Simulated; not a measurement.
# 1T-TiSSe bilayer (AB) in a perpendicular field, part 2 of 2

Wanted: the out-of-plane response of the 1T-TiSSe bilayer (AB). A positive field points along +c.

Plane-wave DFT, PBE-D4, built-in PAW (the session's first sound run).

So far. Step 9 (Response, atoms held): The induced dipole is that of a conductor 11.04 Å thick. Step 10 (Relaxing in the field, field 0.1 V/Å): The dipole is 0.0581 e·Å, 0.0629 e·Å from its value without field.

### 11. Relaxing in the field, field -0.1 V/Å

The opposite sign, again from the field-free geometry; the difference of the two cancels what relaxes without a field.

input.yaml

```yaml
crystal:
  lattice:
    - [3.4382975088, 0.0, 0.0]
    - [-1.7191487544, 2.9776529884, 0.0]
    - [0.0, 0.0, 27.0593710915]
  atoms:
    - { symbol: Se, position: [0.6666666667, 0.3333333333, 0.3326019651] }
    - { symbol: Ti, position: [0.0, 0.0, 0.3928636081] }
    - { symbol: S, position: [0.3333333333, 0.6666666667, 0.4425933158] }
    - { symbol: Se, position: [0.0, 0.0, 0.5574472703] }
    - { symbol: Ti, position: [0.3333333333, 0.6666666667, 0.6175841577] }
    - { symbol: S, position: [0.6666666667, 0.3333333333, 0.6673980349] }
kpoints:
  mp_grid: { grid: [12, 12, 1] }
hamiltonian:
  xc: pbe
  dispersion: d4
scf:
  occupations: { method: fermi_dirac, width: 0.05 }
  convergence: { dr2_threshold: 1.0e-10 }
efield:
  axis: 3
  dipole_correction: true
  ramp_position: 0.97
  ramp_width: 0.06
  amplitude: -0.1
relax:
  f_tol: 0.001
  max_steps: 60
output:
  write_potential: true
  write_density: true
  volumetric_format: npy
```

Run with:

```bash
$ dft run input.yaml --threads 4 --pin off --max-ram 6144MiB --backend cpu --events-out ev --progress --plain --runs-dir out
```

The job ended after 14 s (4 threads of Intel Xeon Platinum 8488C (Sapphire Rapids), shared host; peak memory 0.79 GiB).

No atom moved by 0.005 Å in the relaxation.

Numbers from this step:

```
energy at zero smearing : -17750.5505 eV
dipole along the normal : -0.06741 e·Å
```

The relaxation took 5 steps and lowered the energy by 2.2e-5 eV; the largest force on the free atoms ends at 2.9e-4 eV/Å.

The dipole is -0.0674 e·Å, -0.0626 e·Å from its value without field.

### 12. Response, atoms relaxed

This step: plane-wave DFT, PBE-D4, built-in PAW; response to a field along the normal, atoms relaxed.

The same analysis on the two relaxed runs holds the ionic part too; their mesh is coarser, so small differences from the held value can come from that.

Numbers from this step:

```
equivalent conductor thickness p/(ε₀AE) : 11.09 Å
distance between the outer atoms        : 9.055 Å
```

Table of dipole of the cell by applied field:

```
applied field (V/Å)  dipole of the cell (e·Å)
            -0.1000                   -0.0674
             0.1000                    0.0581
```

Local field over the applied field, running mean. From the potentials at -0.1 and 0.1 V/Å; running mean over 2.5 Å. Table of local field over applied field by z:

```
z (Å)  local field over applied field
  4.5                           0.999
  5.0                           0.996
  5.5                           0.987
  6.0                           0.964
  6.5                           0.907
  7.0                           0.792
  7.5                           0.639
  8.0                           0.465
  8.5                           0.293
  9.0                           0.141
  9.5                          0.0592
 10.0                         0.00879
 10.5                         0.00363
 11.0                          0.0139
 11.5                          0.0333
 12.0                          0.0278
 12.5                          0.0431
 13.0                          0.0390
 13.5                          0.0255
 14.0                          0.0228
 14.5                          0.0573
 15.0                          0.0605
 15.5                        -0.00303
 16.0                         -0.0809
 16.5                         -0.0602
 17.0                         -0.0277
 17.5                          0.0266
 18.0                           0.154
 18.5                           0.377
 19.0                           0.530
 19.5                           0.660
 20.0                           0.791
 20.5                           0.918
 21.0                           0.972
 21.5                           0.991
 22.0                           0.997
 22.5                           0.999
```

Electrons, planar mean, per unit field. The induced electron density by z:

```
z (Å)  induced electron density (e/Å³ per V/Å)
  4.5                                   5.5e-6
  5.0                                   1.8e-5
  5.5                                   5.6e-5
  6.0                                   1.7e-4
  6.5                                   4.6e-4
  7.0                                  0.00119
  7.5                                  0.00266
  8.0                                  0.00401
  8.5                                  0.00459
  9.0                                   8.9e-4
  9.5                                 -0.00200
 10.0                                  -6.3e-4
 10.5                                  -1.4e-4
 11.0                                   8.0e-4
 11.5                                  0.00123
 12.0                                  -4.4e-6
 12.5                                 -0.00155
 13.0                                 -0.00126
 13.5                                  -1.9e-4
 14.0                                   2.7e-4
 14.5                                  -1.9e-4
 15.0                                 -0.00117
 15.5                                  -7.4e-4
 16.0                                 -0.00958
 16.5                                  -0.0119
 17.0                                   0.0181
 17.5                                  0.00798
 18.0                                   3.8e-4
 18.5                                 -0.00357
 19.0                                 -0.00567
 19.5                                 -0.00284
 20.0                                 -0.00107
 20.5                                  -3.7e-4
 21.0                                  -1.2e-4
 21.5                                  -3.7e-5
 22.0                                  -1.1e-5
 22.5                                  -3.0e-6
```

The induced dipole is that of a conductor 11.09 Å thick.

### 13. With spin-orbit coupling, k-mesh 12×12×1

This step: plane-wave DFT, PBE, fully relativistic PAW with spin-orbit coupling.

Heavy atoms split their bands by spin-orbit coupling, so this run uses fully relativistic files and two-component states.

input.yaml, the sections that differ from step 11:

```yaml
kpoints:
  mp_grid: { grid: [12, 12, 1] }
  band_path:
    path: [[0, 0, 0], [0.5, 0, 0], [0.33333333, 0.33333333, 0], [0, 0, 0]]
    npoints: 16
hamiltonian:
  xc: pbe
  pseudopotentials: { kind: paw_fr }
magnetization:
  noncollinear: true
  spin_orbit: true
scf:
  occupations: { method: fermi_dirac, width: 0.05 }
  convergence: { dr2_threshold: 1.0e-09 }
efield:
  axis: 3
  dipole_correction: true
  ramp_position: 0.97
  ramp_width: 0.06
  amplitude: 0
# crystal, output: as in step 11
# relax: removed
```

It took 53 s on 4 threads; peak memory 2.5 GiB.

This step gave:

* energy at zero smearing: -17749.3679 eV
* work function, upper face: 5.508 eV
* work function, lower face: 5.420 eV
* dipole along the normal: -0.004971 e·Å
* step between the vacuum levels: 0.08786 eV

Electronic bands along the path, in eV, zero at the Fermi level:

```
  point  band 65  band 66  band 67  band 68  band 69  band 70  band 71  band 72
      Γ     0.47     0.47     0.48     0.48     0.48     0.48     0.49     0.49
halfway    -0.90    -0.88    -0.83    -0.80     0.30     0.31     0.42     0.43
      M    -1.12    -1.12    -1.03    -1.03    -0.04    -0.04     0.10     0.10
halfway    -2.12    -2.05    -1.94    -1.85     0.65     0.68     0.76     0.79
      K    -2.32    -2.29    -2.21    -2.20     1.19     1.19     1.19     1.20
halfway    -1.19    -1.16    -1.09    -1.07     0.71     0.73     0.73     0.75
      Γ     0.47     0.47     0.48     0.48     0.48     0.48     0.49     0.49
```

The work function of the upper face is 5.51 eV.

### 14. With spin-orbit coupling, k-mesh 12×12×1, field 0.2 V/Å

The same in a field along the normal.

input.yaml, as its differences from that of step 13:

```diff
@@ -14,5 +14,3 @@
   mp_grid: { grid: [12, 12, 1] }
-  band_path:
-    path: [[0, 0, 0], [0.5, 0, 0], [0.33333333, 0.33333333, 0], [0, 0, 0]]
-    npoints: 16
+  band_path: { path: [[0, 0, 0], [0.12, 0, 0]], npoints: 24 }
 hamiltonian:
@@ -31,3 +29,3 @@
   ramp_width: 0.06
-  amplitude: 0
+  amplitude: 0.2
 output:
```

Wall time 45 s (4 threads); peak memory 2.5 GiB.

Numbers from this step:

```
energy at zero smearing : -17749.3794 eV
dipole along the normal : 0.1200 e·Å
```

The dipole is 0.120 e·Å.

### 15. Spin splitting near the zone centre

This step: plane-wave DFT, PBE, fully relativistic PAW with spin-orbit coupling; spin splitting near the zone centre.

Levels that meet at the zone centre are followed outwards; a split that grows in proportion to k gives the Rashba parameter as ΔE/2k.

Numbers from this step:

```yaml
largest_split_over_2k_that_stays_linear_in_k: 0.1911 eV Å
```

Groups of levels that meet at the zone centre and whose split, tested at two k, grows in proportion to k or stays under 1 meV; groups that fail this test are left out. Spin splitting, by row:

```
level at the first point (eV from the Fermi level)  states  split at k = 0.032 1/A (eV)  split over 2k (eV Å)
                                             -2.04       2                       0.0121                0.1911
                                            -1.042       2                       0.0054                0.0853
                                            0.2819       2                       0.0053               0.08372
                                            0.3532       2                       0.0025               0.03949
                                            0.4914       2                      2.00e-4                     0
                                            0.5209       2                      3.00e-4                     0
                                            0.5904       2                            0                     0
                                             1.213       2                       0.0064                0.1011
```

### 16. A changed input

This step: plane-wave DFT, PBE-D4, built-in PAW.

An input spoilt on purpose, to show how the run answers: it repeats the earlier run at 0.1 V/Å with efield.ramp_width from 0.06 to 0.9, and scf.max_iter set to 80.

input.yaml, the sections that differ from step 14:

```yaml
kpoints:
  mp_grid: { grid: [18, 18, 1] }
  band_path:
    path: [[0, 0, 0], [0.5, 0, 0], [0.33333333, 0.33333333, 0], [0, 0, 0]]
    npoints: 16
hamiltonian:
  xc: pbe
  dispersion: d4
scf:
  occupations: { method: fermi_dirac, width: 0.05 }
  convergence: { dr2_threshold: 1.0e-10 }
  max_iter: 80
efield:
  axis: 3
  dipole_correction: true
  ramp_position: 0.97
  ramp_width: 0.9
  amplitude: 0.1
# crystal, output: as in step 14
# magnetization: removed
```

Elapsed: 0.28 s, on 4 threads; peak memory 0.52 GiB.

The program refused the input before any cycle.

The program's message: “Error: efield: ion 0 (Se) at fractional coordinate 0.3326 along the field axis lies inside the sawtooth ramp with 2 of the planes that the density is read on at each end, [0.9596, 0.8804] — the ramp m …”

The fault put into the input: a ramp so wide that it reaches the atoms.

### 17. What came out

| Property | Result |
| --- | --- |
| gap without field | none |
| work function, upper face | 5.48 eV |
| step between the vacuum levels | 0.0850 eV |
| equivalent conductor thickness, atoms held | 11.0 Å |
| equivalent conductor thickness, atoms relaxed | 11.1 Å |
| largest split over 2k that stays linear in k at 0.2 V/Å | 0.191 eV Å |

In words: The induced dipole equals that of a perfect conductor 11.04 Å thick, while the outer atoms lie 9.06 Å apart. The two faces differ: the vacuum level above lies 0.08 eV higher than the one below. Letting the atoms follow the field adds 0.05 Å to the equivalent conductor thickness: the ionic part of the response. There is no gap over 0.03 eV, with or without the field. The main runs have no spin polarisation; a magnetic state could lie lower and would change these results. The field series itself is without spin-orbit coupling.

[Logs are printed without paths, hosts, clocks, repeated set-up lines and the standing remarks that a program may print on its own settings, such as how far it seeks lower states.]

[Hosts, paths, dates, database ids (printed as entryN), source tags and the programs' standing remarks are cut or masked in the printed files.]

[Maps of the electrostatic potential energy from the program leave out the sawtooth potential of an applied field or a dipole correction, so their vacuum need not be flat; planar profiles and work functions include it.]
